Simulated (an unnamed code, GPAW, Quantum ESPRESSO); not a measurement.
# Effective band structure of K2BrCl (Br on 50 % of the Cl sites, one arrangement), part 5 of 8

Wanted: the spectral function A(k,E) of K2BrCl (Br on 50 % of the Cl sites, one arrangement) along the parent's path.

unnamed code, Quantum ESPRESSO 7.5 and GPAW 26.7.0; DFT, LDA, plane-wave PAW, default files, scalar-relativistic (the session's first sound run).

So far, gap on the k-mesh (eV): step 3 (effective bands, LDA) 4.22; step 4 (with spin–orbit coupling, LDA spin-orbit) 4.09; step 5 (the same cell in Quantum ESPRESSO) 4.22.

The structure was built from a prototype and need not be the compound's stable phase.

**6. Projected DOS and spectra**

Level of this step: DFT, LDA, plane waves, ultrasoft GBRV pseudopotentials, scalar-relativistic (Quantum ESPRESSO).

projwfc.x splits the states by atom and shell, which the spectra need, since each shell has its own cross section.

File projwfc.in:

```
&projwfc
  prefix = 'pes'
  outdir = './tmp'
  filpdos = 'pes'
  ngauss = 0
  degauss = 0.00735
  DeltaE = 0.05
  Emin = -28.6
  Emax = 13.4
/
```

Started as:

```sh
$ OMP_NUM_THREADS=1 mpirun -n 4 projwfc.x -in projwfc.in > projwfc.out
```

What it wrote:

```text
[banner, memory and clock lines left out]
Program PROJWFC v.7.5 starts

          URL

     ./tmp/pes.save/

     IMPORTANT: XC functional enforced from input :
     Exchange-correlation= PZ
                           (   1   1   0   0   0   0   0)
     Any further DFT definition will be discarded
     Please, verify this is what you really want

     negative rho (up, down):  5.156E-02 0.000E+00

     Gaussian broadening (read from input): ngauss,degauss=   0    0.007350

     Calling projwave ....
     one sub-group per band group will be used

     linear algebra parallelized on   4 procs

  Problem Sizes
  natomwfc =           96
  nx       =           48
  nbnd     =           91
  nkstot   =            8
  npwx     =         3877
  nkb      =          288

     Atomic states used for projection
     (read from pseudopotential files):

     state #   1: atom   1 (K  ), wfc  1 (l=0 m= 1)
     state #   2: atom   1 (K  ), wfc  2 (l=1 m= 1)
     state #   3: atom   1 (K  ), wfc  2 (l=1 m= 2)
     state #   4: atom   1 (K  ), wfc  2 (l=1 m= 3)
     state #   5: atom   1 (K  ), wfc  3 (l=0 m= 1)
     state #   6: atom   1 (K  ), wfc  4 (l=1 m= 1)
     state #   7: atom   1 (K  ), wfc  4 (l=1 m= 2)
     state #   8: atom   1 (K  ), wfc  4 (l=1 m= 3)
     state #   9: atom   2 (K  ), wfc  1 (l=0 m= 1)
     state #  10: atom   2 (K  ), wfc  2 (l=1 m= 1)
     state #  11: atom   2 (K  ), wfc  2 (l=1 m= 2)
     state #  12: atom   2 (K  ), wfc  2 (l=1 m= 3)
     state #  13: atom   2 (K  ), wfc  3 (l=0 m= 1)
     state #  14: atom   2 (K  ), wfc  4 (l=1 m= 1)
     state #  15: atom   2 (K  ), wfc  4 (l=1 m= 2)
     state #  16: atom   2 (K  ), wfc  4 (l=1 m= 3)
[...]
state #  57: atom   8 (K  ), wfc  1 (l=0 m= 1)
     state #  58: atom   8 (K  ), wfc  2 (l=1 m= 1)
     state #  59: atom   8 (K  ), wfc  2 (l=1 m= 2)
     state #  60: atom   8 (K  ), wfc  2 (l=1 m= 3)
     state #  61: atom   8 (K  ), wfc  3 (l=0 m= 1)
     state #  62: atom   8 (K  ), wfc  4 (l=1 m= 1)
     state #  63: atom   8 (K  ), wfc  4 (l=1 m= 2)
     state #  64: atom   8 (K  ), wfc  4 (l=1 m= 3)
     state #  65: atom   9 (Br ), wfc  1 (l=0 m= 1)
     state #  66: atom   9 (Br ), wfc  2 (l=1 m= 1)
     state #  67: atom   9 (Br ), wfc  2 (l=1 m= 2)
     state #  68: atom   9 (Br ), wfc  2 (l=1 m= 3)
     state #  69: atom  10 (Cl ), wfc  1 (l=0 m= 1)
     state #  70: atom  10 (Cl ), wfc  2 (l=1 m= 1)
     state #  71: atom  10 (Cl ), wfc  2 (l=1 m= 2)
     state #  72: atom  10 (Cl ), wfc  2 (l=1 m= 3)
     state #  73: atom  11 (Cl ), wfc  1 (l=0 m= 1)
     state #  74: atom  11 (Cl ), wfc  2 (l=1 m= 1)
     state #  75: atom  11 (Cl ), wfc  2 (l=1 m= 2)
     state #  76: atom  11 (Cl ), wfc  2 (l=1 m= 3)
     state #  77: atom  12 (Cl ), wfc  1 (l=0 m= 1)
     state #  78: atom  12 (Cl ), wfc  2 (l=1 m= 1)
     state #  79: atom  12 (Cl ), wfc  2 (l=1 m= 2)
     state #  80: atom  12 (Cl ), wfc  2 (l=1 m= 3)
     state #  81: atom  13 (Br ), wfc  1 (l=0 m= 1)
     state #  82: atom  13 (Br ), wfc  2 (l=1 m= 1)
     state #  83: atom  13 (Br ), wfc  2 (l=1 m= 2)
     state #  84: atom  13 (Br ), wfc  2 (l=1 m= 3)
     state #  85: atom  14 (Br ), wfc  1 (l=0 m= 1)
     state #  86: atom  14 (Br ), wfc  2 (l=1 m= 1)
     state #  87: atom  14 (Br ), wfc  2 (l=1 m= 2)
     state #  88: atom  14 (Br ), wfc  2 (l=1 m= 3)
     state #  89: atom  15 (Br ), wfc  1 (l=0 m= 1)
     state #  90: atom  15 (Br ), wfc  2 (l=1 m= 1)
     state #  91: atom  15 (Br ), wfc  2 (l=1 m= 2)
     state #  92: atom  15 (Br ), wfc  2 (l=1 m= 3)
     state #  93: atom  16 (Cl ), wfc  1 (l=0 m= 1)
     state #  94: atom  16 (Cl ), wfc  2 (l=1 m= 1)
     state #  95: atom  16 (Cl ), wfc  2 (l=1 m= 2)
     state #  96: atom  16 (Cl ), wfc  2 (l=1 m= 3)

 k =   0.0000000000  0.0000000000  0.0000000000
==== e(   1) =   -26.45235 eV ====
     psi = 0.122*[#   1]+0.122*[#   9]+0.122*[#  17]+0.122*[#  25]+0.122*[#  33]
          +0.122*[#  41]+0.122*[#  49]+0.122*[#  57]+0.003*[#   5]+0.003*[#  13]
          +0.003*[#  21]+0.003*[#  29]+0.003*[#  37]+0.003*[#  45]+0.003*[#  53]
          +0.003*[#  61]
    |psi|^2 = 1.000
==== e(   2) =   -26.44383 eV ====
     psi = 0.124*[#   1]+0.124*[#   9]+0.124*[#  17]+0.124*[#  25]+0.124*[#  33]
          +0.124*[#  41]+0.124*[#  49]+0.124*[#  57]
    |psi|^2 = 1.000
==== e(   3) =   -26.44345 eV ====
     psi = 0.124*[#   1]+0.124*[#   9]+0.124*[#  17]+0.124*[#  25]+0.124*[#  33]
          +0.124*[#  41]+0.124*[#  49]+0.124*[#  57]
    |psi|^2 = 1.000
==== e(   4) =   -26.44345 eV ====
     psi = 0.124*[#   1]+0.124*[#   9]+0.124*[#  17]+0.124*[#  25]+0.124*[#  33]
          +0.124*[#  41]+0.124*[#  49]+0.124*[#  57]
    |psi|^2 = 1.000
==== e(   5) =   -26.44345 eV ====
     psi = 0.124*[#   1]+0.124*[#   9]+0.124*[#  17]+0.124*[#  25]+0.124*[#  33]
          +0.124*[#  41]+0.124*[#  49]+0.124*[#  57]
    |psi|^2 = 1.000
==== e(   6) =   -26.44100 eV ====
     psi = 0.124*[#   1]+0.124*[#   9]+0.124*[#  17]+0.124*[#  25]+0.124*[#  33]
          +0.124*[#  41]+0.124*[#  49]+0.124*[#  57]+0.001*[#   5]+0.001*[#  13]
          +0.001*[#  21]+0.001*[#  29]+0.001*[#  37]+0.001*[#  45]+0.001*[#  53]
          +0.001*[#  61]
    |psi|^2 = 1.000
==== e(   7) =   -26.44100 eV ====
     psi = 0.124*[#   1]+0.124*[#   9]+0.124*[#  17]+0.124*[#  25]+0.124*[#  33]
          +0.124*[#  41]+0.124*[#  49]+0.124*[#  57]+0.001*[#   5]+0.001*[#  13]
          +0.001*[#  21]+0.001*[#  29]+0.001*[#  37]+0.001*[#  45]+0.001*[#  53]
          +0.001*[#  61]
    |psi|^2 = 1.000
==== e(   8) =   -26.44100 eV ====
     psi = 0.124*[#   1]+0.124*[#   9]+0.124*[#  17]+0.124*[#  25]+0.124*[#  33]
          +0.124*[#  41]+0.124*[#  49]+0.124*[#  57]+0.001*[#   5]+0.001*[#  13]
          +0.001*[#  21]+0.001*[#  29]+0.001*[#  37]+0.001*[#  45]+0.001*[#  53]
          +0.001*[#  61]
    |psi|^2 = 1.000
==== e(   9) =   -11.66594 eV ====
     psi = 0.134*[#  69]+0.134*[#  73]+0.134*[#  77]+0.134*[#  93]+0.036*[#  65]
          +0.036*[#  81]+0.036*[#  85]+0.036*[#  89]+0.008*[#   6]+0.008*[#   7]
          +0.008*[#   8]+0.008*[#  14]+0.008*[#  15]+0.008*[#  16]+0.008*[#  22]
          +0.008*[#  23]+0.008*[#  24]+0.008*[#  30]+0.008*[#  31]+0.008*[#  32]
          +0.008*[#  38]+0.008*[#  39]+0.008*[#  40]+0.008*[#  46]+0.008*[#  47]
          +0.008*[#  48]+0.008*[#  54]+0.008*[#  55]+0.008*[#  56]+0.008*[#  62]
          +0.008*[#  63]+0.008*[#  64]+0.005*[#   2]+0.005*[#   3]+0.005*[#   4]
          +0.005*[#  10]+0.005*[#  11]+0.005*[#  12]+0.005*[#  18]+0.005*[#  19]
          +0.005*[#  20]+0.005*[#  26]+0.005*[#  27]+0.005*[#  28]+0.005*[#  34]
[...]
+0.005*[#  60]
    |psi|^2 = 1.000
[...]
|psi|^2 = 0.999
==== e(  16) =   -11.35411 eV ====
     psi = 0.166*[#  65]+0.166*[#  81]+0.166*[#  85]+0.166*[#  89]+0.070*[#  69]
[...]
+0.004*[#  61]
    |psi|^2 = 0.999
[...]
+0.040*[#  52]+0.040*[#  58]+0.040*[#  59]+0.040*[#  60]
[...]
+0.040*[#  52]+0.040*[#  58]+0.040*[#  59]+0.040*[#  60]
[...]
+0.040*[#  52]+0.040*[#  58]+0.040*[#  59]+0.040*[#  60]
[...]
+0.041*[#  52]+0.041*[#  58]+0.041*[#  59]+0.041*[#  60]
[...]
+0.041*[#  52]+0.041*[#  58]+0.041*[#  59]+0.041*[#  60]
[...]
+0.041*[#  52]+0.041*[#  58]+0.041*[#  59]+0.041*[#  60]
[...]
+0.041*[#  52]+0.041*[#  58]+0.041*[#  59]+0.041*[#  60]
[...]
+0.041*[#  52]+0.041*[#  58]+0.041*[#  59]+0.041*[#  60]
[...]
+0.041*[#  52]+0.041*[#  58]+0.041*[#  59]+0.041*[#  60]
[...]
+0.041*[#  52]+0.041*[#  58]+0.041*[#  59]+0.041*[#  60]
[...]
+0.041*[#  52]+0.041*[#  58]+0.041*[#  59]+0.041*[#  60]
[...]
+0.041*[#  52]+0.041*[#  58]+0.041*[#  59]+0.041*[#  60]
[...]
+0.041*[#  52]+0.041*[#  58]+0.041*[#  59]+0.041*[#  60]
[...]
+0.041*[#  52]+0.041*[#  58]+0.041*[#  59]+0.041*[#  60]
[...]
+0.001*[#  62]+0.001*[#  63]+0.001*[#  64]
[...]
+0.001*[#  62]+0.001*[#  63]+0.001*[#  64]
[...]
+0.001*[#  62]+0.001*[#  63]+0.001*[#  64]
[...]
+0.041*[#  52]+0.041*[#  58]+0.041*[#  59]+0.041*[#  60]
[...]
+0.019*[#  77]+0.019*[#  93]
[...]
+0.019*[#  77]+0.019*[#  93]
[...]
+0.019*[#  77]+0.019*[#  93]
[...]
+0.019*[#  77]+0.019*[#  93]
[...]
+0.016*[#  91]+0.016*[#  92]
[...]
+0.022*[#  53]+0.022*[#  61]
[...]
+0.022*[#  53]+0.022*[#  61]
[...]
+0.022*[#  53]+0.022*[#  61]
[...]
+0.001*[#  59]+0.001*[#  60]
[...]
+0.001*[#  59]+0.001*[#  60]
[...]
+0.081*[#  95]+0.081*[#  96]
[...]
+0.081*[#  95]+0.081*[#  96]
[...]
+0.081*[#  95]+0.081*[#  96]
[...]
+0.001*[#  62]+0.001*[#  63]+0.001*[#  64]
[...]
+0.001*[#  62]+0.001*[#  63]+0.001*[#  64]
[...]
+0.080*[#  91]+0.080*[#  92]
[...]
+0.080*[#  91]+0.080*[#  92]
[...]
+0.080*[#  91]+0.080*[#  92]
[...]
+0.002*[#  92]
[...]
+0.009*[#  94]+0.009*[#  95]+0.009*[#  96]
[...]
+0.009*[#  94]+0.009*[#  95]+0.009*[#  96]
[...]
+0.003*[#  61]
[...]
k =   0.1767766953 -0.1767766953  0.1767766953
[...]
+0.121*[#  41]+0.121*[#  49]+0.121*[#  57]
[...]
+0.122*[#  41]+0.122*[#  49]+0.122*[#  57]
[...]
+0.122*[#  41]+0.122*[#  49]+0.122*[#  57]
[...]
+0.122*[#  41]+0.122*[#  49]+0.122*[#  57]
[...]
+0.001*[#  61]
[...]
+0.001*[#  61]
[...]
+0.001*[#  61]
[...]
+0.001*[#  81]+0.001*[#  85]+0.001*[#  89]
[...]
+0.001*[#  64]
[...]
+0.001*[#  62]+0.001*[#  63]+0.001*[#  64]
[...]
+0.001*[#  73]+0.001*[#  77]+0.001*[#  93]
[...]
+0.001*[#  81]+0.001*[#  85]+0.001*[#  89]
[...]
+0.001*[#  81]+0.001*[#  85]+0.001*[#  89]
[...]
+0.005*[#  77]+0.005*[#  93]
[...]
+0.002*[#  80]+0.002*[#  94]+0.002*[#  95]+0.002*[#  96]
[...]
+0.002*[#  80]+0.002*[#  94]+0.002*[#  95]+0.002*[#  96]
[...]
+0.001*[#  63]+0.001*[#  64]
[...]
+0.001*[#  64]
[...]
+0.005*[#  48]+0.005*[
[... cut ...]
[...]
+0.004*[#  90]+0.004*[#  91]+0.004*[#  92]
[...]
+0.004*[#  90]+0.004*[#  91]+0.004*[#  92]
[...]
+0.002*[#  88]+0.002*[#  90]+0.002*[#  91]+0.002*[#  92]
[...]
+0.002*[#  88]+0.002*[#  90]+0.002*[#  91]+0.002*[#  92]
[...]
+0.002*[#  61]
[...]
+0.002*[#  61]
[...]
+0.001*[#  61]
[...]
+0.001*[#  61]
[...]
+0.002*[#  61]
[...]
+0.002*[#  61]
[...]
+0.002*[#  62]+0.002*[#  63]+0.002*[#  64]
[...]
+0.002*[#  62]+0.002*[#  63]+0.002*[#  64]
[...]
+0.024*[#  80]+0.024*[#  94]+0.024*[#  95]+0.024*[#  96]
[...]
+0.024*[#  80]+0.024*[#  94]+0.024*[#  95]+0.024*[#  96]
[...]
+0.002*[#  80]+0.002*[#  94]+0.002*[#  95]+0.002*[#  96]
[...]
psi = 0.080*[#  66]+0.080*[#  67]+0.080*[#  68]+0.080*[#  82]+0.080*[#  83]
[...]
+0.002*[#  80]+0.002*[#  94]+0.002*[#  95]+0.002*[#  96]
[...]
psi = 0.054*[#   5]+0.054*[#  13]+0.054*[#  21]+0.054*[#  29]+0.054*[#  37]
[...]
+0.002*[#  49]+0.002*[#  57]
    |psi|^2 = 0.956
==== e(  66) =     6.58988 eV ====
     psi = 0.054*[#   5]+0.054*[#  13]+0.054*[#  21]+0.054*[#  29]+0.054*[#  37]
[...]
+0.002*[#  49]+0.002*[#  57]
    |psi|^2 = 0.956
==== e(  67) =     7.29077 eV ====

    |psi|^2 = 0.008
==== e(  68) =     7.29077 eV ====

    |psi|^2 = 0.008
==== e(  69) =     7.56043 eV ====
     psi = 0.023*[#   5]+0.023*[#  13]+0.023*[#  21]+0.023*[#  29]+0.023*[#  37]
[...]
+0.001*[#  49]+0.001*[#  57]
    |psi|^2 = 0.887
==== e(  70) =     7.56043 eV ====
     psi = 0.023*[#   5]+0.023*[#  13]+0.023*[#  21]+0.023*[#  29]+0.023*[#  37]
[...]
+0.001*[#  49]+0.001*[#  57]
    |psi|^2 = 0.887
==== e(  71) =     7.61493 eV ====
     psi = 0.024*[#   5]+0.024*[#  13]+0.024*[#  21]+0.024*[#  29]+0.024*[#  37]
[...]
+0.001*[#  49]+0.001*[#  57]
    |psi|^2 = 0.912
==== e(  72) =     7.61493 eV ====
     psi = 0.024*[#   5]+0.024*[#  13]+0.024*[#  21]+0.024*[#  29]+0.024*[#  37]
[...]
+0.001*[#  49]+0.001*[#  57]
    |psi|^2 = 0.912
==== e(  73) =     8.11919 eV ====
     psi = 0.021*[#   6]+0.021*[#   7]+0.021*[#   8]+0.021*[#  14]+0.021*[#  15]
          +0.021*[#  16]+0.021*[#  22]+0.021*[#  23]+0.021*[#  24]+0.021*[#  30]
          +0.021*[#  31]+0.021*[#  32]+0.021*[#  38]+0.021*[#  39]+0.021*[#  40]
          +0.021*[#  46]+0.021*[#  47]+0.021*[#  48]+0.021*[#  54]+0.021*[#  55]
          +0.021*[#  56]+0.021*[#  62]+0.021*[#  63]+0.021*[#  64]+0.004*[#  66]
          +0.004*[#  67]+0.004*[#  68]+0.004*[#  82]+0.004*[#  83]+0.004*[#  84]
          +0.004*[#  86]+0.004*[#  87]+0.004*[#  88]+0.004*[#  90]+0.004*[#  91]
          +0.004*[#  92]+0.004*[#  70]+0.004*[#  71]+0.004*[#  72]+0.004*[#  74]
          +0.004*[#  75]+0.004*[#  76]+0.004*[#  78]+0.004*[#  79]+0.004*[#  80]
          +0
```

Numbers from this step:

* gap from the DOS mesh: 4.222 eV
* share of occupied states in no projected shell: 0.0028 of the occupied states in the window

Maxima picked by a test of local sharpness, so broad peaks and shoulders can be missing; peaks within 0.45 eV of a curve's cut are left out. Valence peaks, by row:

| photon energy (eV) | binding energy (eV) | height (% of the maximum within 13 eV) | main shell | its share (%) |
| --- | --- | --- | --- | --- |
| 21.2 | 0.3775 | 100 | Br 4p | 76.38 |
| 60 | 10.98 | 100 | K 3p | 94.15 |
| 60 | 0.7775 | 94.38 | Cl 3p | 88.69 |
| 1487 | 12.28 | 44.85 | Br 4s | 34.32 |
| 1487 | 10.98 | 90.67 | K 3p | 89.78 |
| 1487 | 0.3275 | 100 | Br 4p | 87.7 |
| 9252 | 12.38 | 81.17 | Br 4s | 63.08 |
| 9252 | 11.03 | 52.93 | K 3p | 56.69 |
| 9252 | 0.3275 | 100 | Br 4p | 95.25 |

Spectra as before, but with a recipe of its own (widths, and in some runs the light), which changes peak heights and what is resolved: Gaussian 0.15 eV, Lorentzian 0.2 eV plus 0.08 times the binding energy, unpolarised light, analyser at 54.7°, Fermi edge at 77 K; some photon energies differ too.

(Continued in part 6 of 8.)

[Logs are printed without paths, hosts, clocks, repeated set-up lines and the standing remarks that a program may print on its own settings, such as how far it seeks lower states.]

[Hosts, paths, dates, database ids (printed as entryN), source tags and the programs' standing remarks are cut or masked in the printed files.]

[Maps of the electrostatic potential energy from the unnamed code leave out the sawtooth potential of an applied field or a dipole correction, so their vacuum need not be flat; work functions include it.]
